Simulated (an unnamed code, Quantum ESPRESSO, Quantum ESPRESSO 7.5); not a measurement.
# vacuum gap of 5.0 Å between two Pd(100) faces: ballistic transmission

Aim: the zero-bias transmission with pwcond for this junction: vacuum gap of 5.0 Å between two Pd(100) faces.

Calculated with Quantum ESPRESSO 7.5; plane-wave DFT, PBE, GBRV ultrasoft pseudopotentials (cross-check by the unnamed code with PAW datasets).

## 1. Set-up

The cell holds 16 atoms: 16 Pd. Cell: a = 2.786 Å, b = 2.786 Å, c = 34.550 Å, α = 90.0°, β = 90.0°, γ = 90.0°. It derives from Pd. Regions: left lead, 8 atoms (8 Pd); right lead, 8 atoms (8 Pd). The structure is stacked along c, and the current runs across the ab planes.

## 2. SCF with pw.x

One periodic cell holds a stretch of lead, the junction and more lead; the atoms stay as built.

Contents of scf.in:

```
&control
  prefix = 'scf'
  outdir = './out'
  pseudo_dir = './pseudo'
  calculation = 'scf'
  tprnfor = .true.
/
&system
  ibrav = 0
  nat = 16
  ntyp = 1
  ecutwfc = 40
  ecutrho = 200
  occupations = 'smearing'
  smearing = 'mv'
  degauss = 0.01
/
&electrons
  conv_thr = 1e-07
  mixing_beta = 0.25
  electron_maxstep = 120
  mixing_mode = 'local-TF'
/
ATOMIC_SPECIES
  Pd  106.4200  pd_pbe_v1.4.uspp.F.UPF
CELL_PARAMETERS angstrom
  2.78600071787500 0.00000000000000 0.00000000000000
  0.00000000000000 2.78600071787500 0.00000000000000
  0.00000000000000 0.00000000000000 34.55000000000000
ATOMIC_POSITIONS crystal
  Pd  0.000000000000 0.000000000000 0.000000000000
  Pd  0.500000000000 0.500000000000 0.057018813314
  Pd  0.000000000000 0.000000000000 0.114037626628
  Pd  0.500000000000 0.500000000000 0.171056439942
  Pd  0.000000000000 0.000000000000 0.228075253256
  Pd  0.500000000000 0.500000000000 0.285094066570
  Pd  0.000000000000 0.000000000000 0.342112879884
  Pd  0.500000000000 0.500000000000 0.399131693198
  Pd  0.000000000000 0.000000000000 0.543849493488
  Pd  0.500000000000 0.500000000000 0.600868306802
  Pd  0.000000000000 0.000000000000 0.657887120116
  Pd  0.500000000000 0.500000000000 0.714905933430
  Pd  0.000000000000 0.000000000000 0.771924746744
  Pd  0.500000000000 0.500000000000 0.828943560058
  Pd  0.000000000000 0.000000000000 0.885962373372
  Pd  0.500000000000 0.500000000000 0.942981186686
K_POINTS automatic
  9 9 1 0 0 0
```

The run is started by

```sh
OMP_NUM_THREADS=1 mpirun -n 4 pw.x -nk 4 -in scf.in > scf.out
```

What it wrote:

```text
Program PWSCF v.7.5 starts
[citation notice left out]

     Parallel version (MPI & OpenMP), running on       4 processor cores
     Number of MPI processes:                 4
     Threads/MPI process:                     1

     MPI processes distributed on     1 nodes
[...]
Current dimensions of program PWSCF are:
     Max number of different atomic species (ntypx) = 10
     Max number of k-points (npk) =  40000
     Max angular momentum in pseudopotentials (lmaxx) =  4
     Message from routine setup:
     using ibrav=0 with symmetry is DISCOURAGED, use correct ibrav instead

     K-points division:     npool     =       4
     Subspace diagonalization in iterative solution of the eigenvalue problem:
     a serial algorithm will be used

     G-vector sticks info
     --------------------
     sticks:   dense  smooth     PW     G-vecs:    dense   smooth      PW
     Sum         437     349    109                86417    61835   10799

     Using Slab Decomposition

     bravais-lattice index     =            0
     lattice parameter (alat)  =       5.2648  a.u.
     unit-cell volume          =    1809.7021 (a.u.)^3
     number of atoms/cell      =           16
     number of atomic types    =            1
     number of electrons       =       256.00
     number of Kohn-Sham states=          154
     kinetic-energy cutoff     =      40.0000  Ry
     charge density cutoff     =     200.0000  Ry
     scf convergence threshold =      1.0E-07
     mixing beta               =       0.2500
     number of iterations used =            8  local-TF  mixing
     Exchange-correlation=  SLA  PW   PBX  PBC
                           (   1   4   3   4   0   0   0)

     celldm(1)=   5.264778  celldm(2)=   0.000000  celldm(3)=   0.000000
     celldm(4)=   0.000000  celldm(5)=   0.000000  celldm(6)=   0.000000

     crystal axes: (cart. coord. in units of alat)
               a(1) = (   1.000000   0.000000   0.000000 )
               a(2) = (   0.000000   1.000000   0.000000 )
               a(3) = (   0.000000   0.000000  12.401289 )

     reciprocal axes: (cart. coord. in units 2 pi/alat)
               b(1) = (  1.000000  0.000000  0.000000 )
               b(2) = (  0.000000  1.000000  0.000000 )
               b(3) = (  0.000000  0.000000  0.080637 )

     PseudoPot. # 1 for Pd read from file:
     ./pseudo/pd_pbe_v1.4.uspp.F.UPF
     Pseudo is Ultrasoft + core correction, Zval = 16.0
     Generated by new atomic code, or converted to UPF format
     Using radial grid of  887 points,  6 beta functions with:
                l(1) =   0
                l(2) =   0
                l(3) =   1
                l(4) =   1
                l(5) =   2
                l(6) =   2
     Q(r) pseudized with  8 coefficients,  rinner =    1.130   1.130   1.130
                                                       1.130   1.130

     atomic species   valence    mass     pseudopotential
     Pd               16.00   106.42000     Pd( 1.00)

      8 Sym. Ops. (no inversion) found

   Cartesian axes

     site n.     atom                  positions (alat units)
         1        Pd     tau(   1) = (   0.0000000   0.0000000   0.0000000  )
         2        Pd     tau(   2) = (   0.5000000   0.5000000   0.7071068  )
         3        Pd     tau(   3) = (   0.0000000   0.0000000   1.4142136  )
         4        Pd     tau(   4) = (   0.5000000   0.5000000   2.1213203  )
         5        Pd     tau(   5) = (   0.0000000   0.0000000   2.8284271  )
         6        Pd     tau(   6) = (   0.5000000   0.5000000   3.5355339  )
         7        Pd     tau(   7) = (   0.0000000   0.0000000   4.2426407  )
         8        Pd     tau(   8) = (   0.5000000   0.5000000   4.9497475  )
         9        Pd     tau(   9) = (   0.0000000   0.0000000   6.7444347  )
        10        Pd     tau(  10) = (   0.5000000   0.5000000   7.4515415  )
        11        Pd     tau(  11) = (   0.0000000   0.0000000   8.1586483  )
        12        Pd     tau(  12) = (   0.5000000   0.5000000   8.8657551  )
        13        Pd     tau(  13) = (   0.0000000   0.0000000   9.5728619  )
        14        Pd     tau(  14) = (   0.5000000   0.5000000  10.2799686  )
        15        Pd     tau(  15) = (   0.0000000   0.0000000  10.9870754  )
        16        Pd     tau(  16) = (   0.5000000   0.5000000  11.6941822  )

     number of k points=    15  Marzari-Vanderbilt smearing, width (Ry)=  0.0100
                       cart. coord. in units 2pi/alat
        k(    1) = (   0.0000000   0.0000000   0.0000000), wk =   0.0246914
        k(    2) = (   0.0000000   0.1111111   0.0000000), wk =   0.0987654
        k(    3) = (   0.0000000   0.2222222   0.0000000), wk =   0.0987654
        k(    4) = (   0.0000000   0.3333333   0.0000000), wk =   0.0987654
        k(    5) = (   0.0000000   0.4444444   0.0000000), wk =   0.0987654
        k(    6) = (   0.1111111   0.1111111   0.0000000), wk =   0.0987654
        k(    7) = (   0.1111111   0.2222222   0.0000000), wk =   0.1975309
        k(    8) = (   0.1111111   0.3333333   0.0000000), wk =   0.1975309
        k(    9) = (   0.1111111   0.4444444   0.0000000), wk =   0.1975309
        k(   10) = (   0.2222222   0.2222222   0.0000000), wk =   0.0987654
[...]
k(   15) = (   0.4444444   0.4444444   0.0000000), wk =   0.0987654

     Dense  grid:    86417 G-vectors     FFT dimensions: (  24,  24, 300)

     Smooth grid:    61835 G-vectors     FFT dimensions: (  24,  24, 270)

     Estimated max dynamical RAM per process >     287.57 MB

     Estimated total dynamical RAM >       1.06 GB

     Initial potential from superposition of free atoms

     starting charge     247.9999, renormalised to     256.0000

     negative rho (up, down):  1.228E+00 0.000E+00
     Starting wfcs are  192 randomized atomic wfcs

     total cpu time spent up to now is        6.5 secs

     per-process dynamical memory:   166.6 Mb

     Self-consistent Calculation

     iteration #  1     ecut=    40.00 Ry     beta= 0.25
     Davidson diagonalization with overlap
     ethr =  1.00E-02,  avg # of iterations =  3.9

     negative rho (up, down):  1.187E+00 0.000E+00

     total cpu time spent up to now is       25.1 secs

     total energy              =   -3181.32245638 Ry
     estimated scf accuracy    <      33.53214047 Ry

     iteration #  2     ecut=    40.00 Ry     beta= 0.25
[...]
negative rho (up, down):  1.154E+00 0.000E+00

[...]
total energy              =   -3178.74289968 Ry
     estimated scf accuracy    <      11.31039435 Ry

[...]
-33.7897 -33.7873 -33.5044 -33.5044 -33.4241 -33.4240 -33.3242 -33.3242
    10.0421  10.1333  10.2766  10.4670  10.6826  10.9079  11.1128  11.2586
    11.2818  11.2977  11.3515  11.3801  11.4123  11.4267  11.7378  11.7797
    11.8119  11.8206  11.8989  12.0341  12.2135  12.4221  12.6413  12.7851
    12.8362  12.8541  12.9275  12.9772  12.9976  13.0659  13.0738  13.2330
    13.2349  13.3314  13.3334  13.3893  13.3951  13.4269  13.4274  13.4341
    13.4377  13.4519  13.4586  13.4620  13.4646  13.4892  13.4897  13.5595
    13.6577  13.6605  13.7817  13.8264  13.9285  14.0047  14.0924  14.1342
    14.2339  14.2457  14.2623  14.3460  14.4415  14.4551  14.6127  14.6228
    14.7067  14.7210  14.7738  14.7940  14.8066  14.8128  14.8570  14.9041
    14.9741  14.9750  15.0316  15.1126  15.2223  15.3472  15.4827  15.5394
    15.6157  15.7316  15.7717  15.8200  15.8282  15.8698  15.8809  15.8948
    15.9371  16.7376  17.2541  18.3130  18.7841  20.0877  20.3883  21.6675
    21.8889  24.5662  24.7606  25.0605  25.2137  25.4941  25.9152  26.4906
    26.6532  26.9603

          k = 0.0000 0.3333 0.0000 (  7742 PWs)   bands (ev):

   -34.0994 -34.0975 -34.0948 -34.0896 -34.0850 -34.0796 -34.0644 -34.0589
   -34.0406 -34.0345 -34.0111 -34.0077 -33.9835 -33.9792 -33.9616 -33.9544
   -33.9401 -33.9233 -33.9032 -33.8821 -33.8747 -33.8746 -33.8662 -33.8639
   -33.8586 -33.8518 -33.8507 -33.8427 -33.8413 -33.8398 -33.8336 -33.8252
   -33.8247 -33.8241 -33.8172 -33.8170 -33.8155 -33.8092 -33.8032 -33.8018
   -33.7992 -33.7987 -33.5636 -33.5636 -33.4199 -33.4198 -33.3198 -33.3198
    10.8861  10.8888  10.9293  10.9397  10.9923  11.0148  11.0556  11.1230
    11.2287  11.3440  11.4610  11.5689  11.6486  11.6860  11.9462  11.9527
    12.3932  12.4109  12.4610  12.5442  12.6073  12.6714  12.7852  12.8433
    12.9392  13.0656  13.0872  13.1740  13.2398  13.2852  13.2860  13.2868
    13.2953  13.3276  13.3440  13.3468  13.4009  13.4012  13.4128  13.4381
    13.4426  13.4533  13.5170  13.5709  13.5787  13.5836  13.6542  13.6625
    13.7318  13.7415  13.8139  13.8452  13.8884  13.9783  14.0499  14.0521
    14.1386  14.1758  14.2665  14.3265  14.3350  14.3677  14.4885  14.5742
    14.6680  14.6720  14.7426  14.9249  15.1166  15.2390  15.2740  15.3009
    15.4059  15.4101  15.4365  15.4662  15.5202  15.5353  15.5842  15.6155
    15.6289  15.6546  15.7297  15.7506  15.8033  15.8086  15.8282  16.0924
    16.6784  17.5923  18.2221  19.3309  19.8650  21.0457  21.3454  21.6870
    22.1152  22.4413  23.1501  23.2679  23.7523  23.7893  24.0742  24.3125
    24.8106  25.2579

          k = 0.0000 0.4444 0.0000 (  7706 PWs)   bands (ev):

   -34.1312 -34.1280 -34.1278 -34.1186 -34.1174 -34.1066 -34.0964 -34.0868
   -34.0733 -34.0642 -34.0495 -34.0383 -34.0226 -34.0186 -33.9527 -33.9420
   -33.9273 -33.9095 -33.8962 -33.8928 -33.8767 -33.8740 -33.8614 -33.8614
   -33.8570 -33.8566 -33.8425 -33.8384 -33.8380 -33.8371 -33.8355 -33.8323
   -33.8292 -33.8287 -33.8287 -33.8262 -33.8221 -33.8208 -33.8167 -33.8166
   -33.8016 -33.8016 -33.6008 -33.6008 -33.4171 -33.4171 -33.3171 -33.3171
    10.8316  10.8318  10.9064  10.9074  11.0284  11.0302  11.2016  11.2018
    11.4107  11.4186  11.6419  11.6712  11.8594  11.9484  12.1829  12.1908
    12.6239  12.6478  12.6699  12.7564  12.7957  12.8308  12.8833  12.9438
    13.0166  13.0182  13.0343  13.0749  13.0920  13.0993  13.1108  13.1147
    13.1295  13.1308  13.1658  13.1894  13.1942  13.2283  13.2873  13.2951
    13.3574  13.4280  13.4351  13.4367  13.6017  13.6029  13.6591  13.6946
    13.7845  13.8004  13.9474  14.0187  14.0498  14.0924  14.1887  14.1940
    14.4220  14.4966  14.5384  14.7044  14.8195  14.9164  14.9428  15.0166
    15.1157  15.1373  15.2259  15.3066  15.3425  15.4014  15.4815  15.5189
    15.5865  15.6197  15.6524  15.6565  15.7202  15.7421  15.7758  15.7834
    16.4195  16.4934  16.7089  16.7355  16.9169  16.9766  17.0691  17.0839
    17.2462  17.8384  18.2720  18.7452  18.9418  19.1147  19.1405  19.1724
    21.0690  21.2655  22.9772  22.9889  23.2739  23.2827  23.7640  23.8995
    24.3870  24.4386

          k = 0.1111 0.1111 0.0000 (  7793 PWs)   bands (ev):

   -34.0903 -34.0868 -34.0800 -34.0622 -34.0436 -34.0205 -33.9958 -33.9709
   -33.9455 -33.9367 -33.9346 -33.9298 -33.9198 -33.9172 -33.9107 -33.9065
   -33.9030 -33.8982 -33.8901 -33.8854 -33.8843 -33.8686 -33.8675 -33.8651
   -33.8502 -33.8499 -33.8434 -33.8349 -33.8317 -33.8285 -33.8250 -33.8216
   -33.8167 -33.8157 -33.8084 -33.8044 -33.7984 -33.7948 -33.7945 -33.7890
   -33.7868 -33.7845 -33.4496 -33.4496 -33.4489 -33.4489 -33.3269 -33.3269
     9.5403   9.6629   9.8599  10.1305  10.4496  10.8063  11.0924  11.1408
    11.1667  11.2603  11.3357  11.3809  11.3973  11.4436  11.4530  11.5511
    11.5548  11.5998  11.6810  11.8253  11.9300  11.9490  11.9790  12.1383
    12.2993  12.4577  12.6036  12.7216  12.7967  12.8306  12.8359  13.2946
    13.2946  13.2988  13.3181  13.3898  13.3904  13.4121  13.4156  13.4203
    13.4264  13.4460  13.4783  13.4943  13.4984  13.6093  13.6420  13.8339
    13.8632  14.0592  14.0984  14.2383  14.2644  14.3044  14.3105  14.3301
    14.3522  14.3649  14.4044  14.4362  14.5365  14.5530  14.5795  14.6782
    14.6794  14.7692  14.7730  14.7806  14.8326  14.8616  14.9544  15.0012
    15.0658  15.1432  15.1779  15.2779  15.3316  15.3594  15.3657  15.4103
    15.4107  15.4697  15.4733  15.6447  15.7299  15.8327  15.9345  15.9709
    16.0540  16.4655  16.8259  17.6872  18.0774  19.2395  19.4600  20.5941
    20.6873  24.8040  26.4094  27.4542  27.9214  27.9354  28.1377  28.1565
    28.3996  28.4935

[...]
the Fermi energy is    15.8048 ev

!    total energy              =   -3179.12876686 Ry
     estimated scf accuracy    <       0.00000002 Ry
     smearing contrib. (-TS)   =       0.00069485 Ry
     internal energy E=F+TS    =   -3179.12946172 Ry

     The total energy is F=E-TS. E is the sum of the following terms:
     one-electron contribution =   -3297.71425148 Ry
     hartree contribution      =    1844.46663209 Ry
     xc contribution           =    -501.40040562 Ry
     ewald contribution        =   -1224.48143670 Ry

     convergence has been achieved in  15 iterations

     negative rho (up, down):  1.240E+00 0.000E+00

     Forces acting on atoms (cartesian axes, Ry/au):

     atom    1 type  1   force =     0.00000000    0.00000000   -0.00060766
     atom    2 type  1   force =     0.00000000    0.00000000   -0.00008315
     atom    3 type  1   force =     0.00000000    0.00000000   -0.00030303
     atom    4 type  1   force =     0.00000000    0.00000000    0.00057136
     atom    5 type  1   force =     0.00000000    0.00000000    0.00020976
     atom    6 type  1   force =     0.00000000    0.00000000    0.00078712
     atom    7 type  1   force =     0.00000000    0.00000000    0.00324570
     atom    8 type  1   force =     0.00000000    0.00000000   -0.00231645
     atom    9 type  1   force =     0.00000000    0.00000000    0.00230948
     atom   10 type  1   force =     0.00000000    0.00000000   -0.00325165
     atom   11 type  1   force =     0.00000000    0.00000000   -0.00078803
     atom   12 type  1   force =     0.00000000    0.00000000   -0.00021994
     atom   13 type  1   force =     0.00000000    0.00000000   -0.00059196
     atom   14 type  1   force =     0.00000000    0.00000000    0.00029701
     atom   15 type  1   force =     0.00000000    0.00000000    0.00009616
     atom   16 type  1   force =     0.00000000    0.00000000    0.00064529

     Total force =     0.005899     Total SCF correction =     0.000626
     SCF correction compared to forces is large: reduce conv_thr to get better values

[...]
=------------------------------------------------------------------------------=
   JOB DONE.
=------------------------------------------------------------------------------=
```

Wall time 3.9 min (4 MPI ranks of Arm Neoverse V1, shared host); peak memory 1.3 GiB; 16 min of CPU time.

Numbers from this step:

```
free energy  : -43254.2504 eV
Fermi energy : 15.80 eV
```

The program's own clock; routines nest. Time by routine:

| routine | wall time (s) | calls |
| --- | --- | --- |
| PWSCF | 232.4 | 1 |
| electrons | 223.2 | 1 |
| c_bands | 193.1 | 15 |
| cegterg | 178.9 | 60 |
| h_psi | 98.34 | 175 |
| fftw | 69.88 | 48832 |
| vloc_psi | 61.52 | 175 |
| calbec | 28.54 | 251 |
| sum_band | 25.5 | 15 |
| h_psi:calbec | 17.98 | 175 |
| s_psi | 17.86 | 175 |
| add_vuspsi | 17.86 | 175 |
| init_run | 6.42 | 1 |
| wfcinit | 6.02 | 1 |

The run needed 15 iterations to bring the estimated error under 1e-07 Ry; the largest force on any atom, held or free, is 0.08 eV/Å.

[end of part 1 of 4]

[Logs are printed without paths, hosts, clocks, repeated set-up lines and the standing remarks that a program may print on its own settings, such as how far it seeks lower states.]

[Hosts, paths, dates, database ids (printed as entryN), source tags and the programs' standing remarks are cut or masked in the printed files.]

[Maps of the electrostatic potential energy from the unnamed code leave out the sawtooth potential of an applied field or a dipole correction, so their vacuum need not be flat; planar profiles and work functions include it.]
